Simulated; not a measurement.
# Sn2C (model cell, started as antifluorite): phonon inputs changed

Wanted: the effect of changed and faulty phonon settings on Sn2C (model cell, started as antifluorite).

Program: an electronic-structure code. Level of theory: DFT PBEsol, scalar-relativistic, plane waves, PAW. Results are calculated unless marked as measured.

Report form: the programs' logs are mostly left out.

The structure was built from a prototype and need not be the compound's stable phase.

## (1) Set-up

Symmetry: Fm-3m, No. 225, cubic system. Conventional cell: a = 6.256 Å, b = 6.256 Å, c = 6.256 Å, α = 90.00°, β = 90.00°, γ = 90.00°. Nearest to C lie 8 Sn at 2.71 Å. Sn has 4 C at 2.71 Å nearest. Farther neighbours are not listed.

## (2) Zone-centre response

The cell comes from relaxations at this level that are not shown. The zone centre comes first: it holds the modes that light can see, as far as symmetry allows. No field response is asked, since the mesh shows no gap.

input.yaml reads:

```yaml
crystal:
  lattice:
    - [0.0, 3.1280718686, 3.1280718686]
    - [3.1280718686, 0.0, 3.1280718686]
    - [3.1280718686, 3.1280718686, 0.0]
  atoms:
    - { symbol: C, position: [0.0, 0.0, 0.0] }
    - { symbol: Sn, position: [0.25, 0.25, 0.25] }
    - { symbol: Sn, position: [0.75, 0.75, 0.75] }
kpoints:
  mp_grid: { grid: [12, 12, 12] }
hamiltonian:
  xc: pbesol
scf:
  occupations: { method: methfessel_paxton, width: 0.2 }
output:
  eigenvalues: true
phonons:
  method: dfpt
```

Started as:

```
$ dft run input.yaml --threads 4 --pin off --max-ram 7168MiB --backend cpu --events-out ev --progress --plain --runs-dir out
```

It took 16 s on 4 threads of Arm Neoverse V2, shared host; peak memory 0.93 GiB.

This step gave:

| Property | Result |
| --- | --- |
| volume per atom | 20.41 Å³ |
| gap on the k-mesh | 0 eV |
| sum-rule residual before enforcement | 4.47e-5 eV/Å² |
| point group | m-3m |
| highest optical mode at the zone centre (no LO-TO term) | 125.6 cm⁻¹ |
| lowest optical zone-centre mode | -89.26 cm⁻¹ |

Patterns of degenerate modes are one choice out of their space. The modes at Γ (shares of kinetic energy by element, %) (negative means imaginary):

| mode | frequency (cm⁻¹) | symmetry | C % | Sn % |
| --- | --- | --- | --- | --- |
| 1 | -89.3 | T1u | 95 | 5 |
| 2 | -89.3 | T1u | 95 | 5 |
| 3 | -89.3 | T1u | 95 | 5 |
| 4 | 0.0 | acoustic | 5 | 95 |
| 5 | 0.0 | acoustic | 5 | 95 |
| 6 | 0.0 | acoustic | 5 | 95 |
| 7 | 125.6 | T2g | 0 | 100 |
| 8 | 125.6 | T2g | 0 | 100 |
| 9 | 125.6 | T2g | 0 | 100 |

Displacements in mode 1 (-89.3 cm⁻¹), the largest set to 1:
```
C1   0.00  0.45  1.00
Sn2  0.00 -0.02 -0.05
Sn3  0.00 -0.02 -0.05
```

Displacements in mode 9 (125.6 cm⁻¹), the largest set to 1:
```
C1   0.00  0.00  0.00
Sn2 -0.01  0.02  1.00
Sn3  0.01 -0.02 -1.00
```

Before it was imposed, the acoustic sum rule was missed by 4.5e-5 eV/Å². Small misses are needed for a sound result but don't prove that mesh and cutoff are converged. The lowest optical mode is imaginary, 89.3i cm⁻¹, so the energy falls along it.

## (3) Phonons on a q mesh

Stability and thermal properties need the whole zone. Linear response on a 4×4×4 q mesh gives force constants as far as a supercell of that size would.

input.yaml: that of step 2 with these lines changed.

```diff
@@ -19 +19,8 @@
   method: dfpt
+  qmesh: [4, 4, 4]
+  temperatures: { t_max: 1000, t_step: 50 }
+  qpath:
+    path:
+      - [[0.0, 0.0, 0.0], [0.5, 0.0, 0.5], [0.625, 0.25, 0.625]]
+      - [[0.375, 0.375, 0.75], [0.0, 0.0, 0.0], [0.5, 0.5, 0.5], [0.5, 0.25, 0.75], [0.5, 0.0, 0.5]]
+    npoints: 10
```

Run time: 9.4 min. Hardware: 4 threads; peak memory 4.3 GiB.

Numbers from this step:

| Item | Value |
| --- | --- |
| sum-rule residual before enforcement | 7.52e-6 eV/Å² |
| lowest frequency on the path | -270.3 cm⁻¹ |
| highest frequency on the path or at a solved wavevector | 139.1 cm⁻¹ |
| lowest mode on the q mesh (acoustic modes at Γ apart) | -264.9 cm⁻¹ |

Frequencies (cm⁻¹) solved at each irreducible wavevector; negative means imaginary. Frequencies by wavevector, by row:

| q in reciprocal lattice units | star | mode 1 | mode 2 | mode 3 | mode 4 | mode 5 | mode 6 | mode 7 | mode 8 | mode 9 |
| --- | --- | --- | --- | --- | --- | --- | --- | --- | --- | --- |
| 0 0 0 | 1 | -89.3 | -89.3 | -89.3 | 0 | 0 | 0 | 125.6 | 125.6 | 125.6 |
| 0 0 0.25 | 8 | -130.2 | -130.2 | -110.3 | 44.9 | 44.9 | 62.5 | 113.8 | 113.8 | 114.5 |
| 0 0 -0.5 | 4 | -263.4 | -187.8 | -187.8 | 83.1 | 83.1 | 85.4 | 89.2 | 89.2 | 102.4 |
| 0 0.25 0.25 | 6 | -174.8 | -174.8 | -153.4 | -25.3 | -25.3 | 82.2 | 99.7 | 128.8 | 128.8 |
| 0 0.25 -0.5 | 24 | -264.9 | -210.1 | -156.9 | -3.5 | 39.1 | 44.6 | 117.7 | 118.1 | 127.7 |
| 0 0.25 -0.25 | 12 | -202.8 | -167.1 | -149.4 | -38.3 | 84.4 | 84.5 | 92.1 | 95.7 | 130.8 |
| 0 -0.5 -0.5 | 3 | -236.1 | -236.1 | -189 | -50.1 | -30.6 | -30.6 | 128.1 | 128.1 | 139.1 |
| 0.25 -0.5 -0.25 | 6 | -230.2 | -224.7 | -224.7 | -56.4 | -28.9 | 84.5 | 84.5 | 134.1 | 136.9 |

Symmetry leaves 8 wavevectors to solve. The lowest mode among them, the acoustic zeros apart, lies at q = (0, 0.25, -0.5) and is imaginary, 264.9i cm⁻¹, so the energy falls along it. Between them the interpolated path dips to 270i cm⁻¹.

## (4) Test: a supercell key

The change under test: a supercell key. Against the base run the input also has no q mesh and a cap on SCF iterations.

input.yaml, the sections that differ from step 3:

```yaml
scf:
  occupations: { method: methfessel_paxton, width: 0.2 }
  max_iter: 70
phonons:
  method: dfpt
  supercell: [2, 2, 2]
# crystal, kpoints, hamiltonian, output: as in step 3
```

Elapsed: 0.02 s, on 4 threads; peak memory 0.03 GiB.

The program refused the input before any cycle.

The program's message: “Error: invalid value for `phonons.supercell`: set with method: dfpt — a finite-displacement knob: the key is read under method: fd alone, which displaces atoms in that supercell; dfpt displaces nothin …”

The fault put into the input: a supercell asked of linear response.

## (5) Test: a typed displacement of 0.03 Å

The change under test: a typed displacement of 0.03 Å. A short step drowns in force noise and a long one picks up anharmonic terms. Against the base run the input also has finite displacements, to which this key belongs, in place of linear response, in a 2×2×2 supercell.

input.yaml, the sections that differ from step 4:

```yaml
scf:
  occupations: { method: methfessel_paxton, width: 0.2 }
phonons:
  method: fd
  supercell: [2, 2, 2]
  temperatures: { t_max: 1000, t_step: 50 }
  qpath:
    path:
      - [[0.0, 0.0, 0.0], [0.5, 0.0, 0.5], [0.625, 0.25, 0.625]]
      - [[0.375, 0.375, 0.75], [0.0, 0.0, 0.0], [0.5, 0.5, 0.5], [0.5, 0.25, 0.75], [0.5, 0.0, 0.5]]
    npoints: 10
  amplitude: 0.03
# crystal, kpoints, hamiltonian, output: as in step 4
```

The job ended after 4 min (4 threads; peak memory 3.8 GiB).

The run was cut off at the time limit after its SCF cycle had converged; no result of it is taken.

The program's message: “Warning: render”

## (6) Test: coarser exchange-correlation grid

The change under test: coarser exchange-correlation grid. A coarse grid for exchange and correlation breaks translation symmetry slightly, which shows in the acoustic modes. Against the base run the input also has a 2×2×2 q mesh.

input.yaml: that of step 5 with these lines changed.

```diff
@@ -18,4 +18,4 @@
 phonons:
-  method: fd
-  supercell: [2, 2, 2]
+  method: dfpt
+  qmesh: [2, 2, 2]
   temperatures: { t_max: 1000, t_step: 50 }
@@ -26,2 +26,3 @@
     npoints: 10
-  amplitude: 0.03
+basis:
+  xc_grid: 1
```

Elapsed: 85 s, on 4 threads; peak memory 1.8 GiB.

This step gave:

* sum-rule residual before enforcement: 1.25e-4 eV/Å²
* lowest frequency on the path: -263.4 cm⁻¹
* lowest mode on the q mesh (acoustic modes at Γ apart): -263.4 cm⁻¹

Frequencies (cm⁻¹) solved at each irreducible wavevector; negative means imaginary. Frequencies by wavevector, by row:

| q in reciprocal lattice units | star | mode 1 | mode 2 | mode 3 | mode 4 | mode 5 | mode 6 | mode 7 | mode 8 | mode 9 |
| --- | --- | --- | --- | --- | --- | --- | --- | --- | --- | --- |
| 0 0 0 | 1 | -89.3 | -89.3 | -89.3 | 0 | 0 | 0 | 125.6 | 125.6 | 125.6 |
| 0 0 -0.5 | 4 | -263.4 | -187.8 | -187.8 | 83.1 | 83.1 | 85.4 | 89.2 | 89.2 | 102.4 |
| 0 -0.5 -0.5 | 3 | -236.1 | -236.1 | -189.1 | -50.1 | -30.6 | -30.6 | 128.1 | 128.1 | 139.1 |

Patterns of degenerate modes are one choice out of their space. Modes at Γ, with each element's share of the kinetic energy (negative means imaginary):

(Unchanged from step 2.)

With coarser exchange-correlation grid the modes at Γ move by less than 0.1 cm⁻¹.

## (7) Summary of results

```yaml
highest_optical_mode_at_the_zone_centre_no_lo_to_term_base: 126 cm⁻¹
lowest_optical_zone_centre_mode_base: -89.3 cm⁻¹
highest_optical_mode_at_the_zone_centre_no_lo_to_term_coarser_exchange_correlation_grid: 126 cm⁻¹
lowest_optical_zone_centre_mode_coarser_exchange_correlation_grid: -89.3 cm⁻¹
```

With a supercell key the run was refused at the start: a supercell asked of linear response. With a typed displacement of 0.03 Å the run was stopped at its time limit after 240 s, which says nothing on the setting. With coarser exchange-correlation grid the modes at Γ move by less than 0.1 cm⁻¹. The base run itself has imaginary modes: it ran to its end, but the structure is not a minimum. With no gap, or one that is small against the smearing, the frequencies hang on the k mesh and the smearing, most of all near Kohn anomalies. Spin-orbit coupling is left out, which can matter for the heavy elements here. The starting cell was built on a prototype and not taken from a measurement, so the phase need not exist. These are harmonic frequencies at zero temperature: anharmonic shifts, linewidths and thermal expansion are left out.

[Logs are printed without paths, hosts, clocks, repeated set-up lines and the standing remarks that a program may print on its own settings, such as how far it seeks lower states.]

[Hosts, paths, dates, database ids (printed as entryN), source tags and the programs' standing remarks are cut or masked in the printed files.]
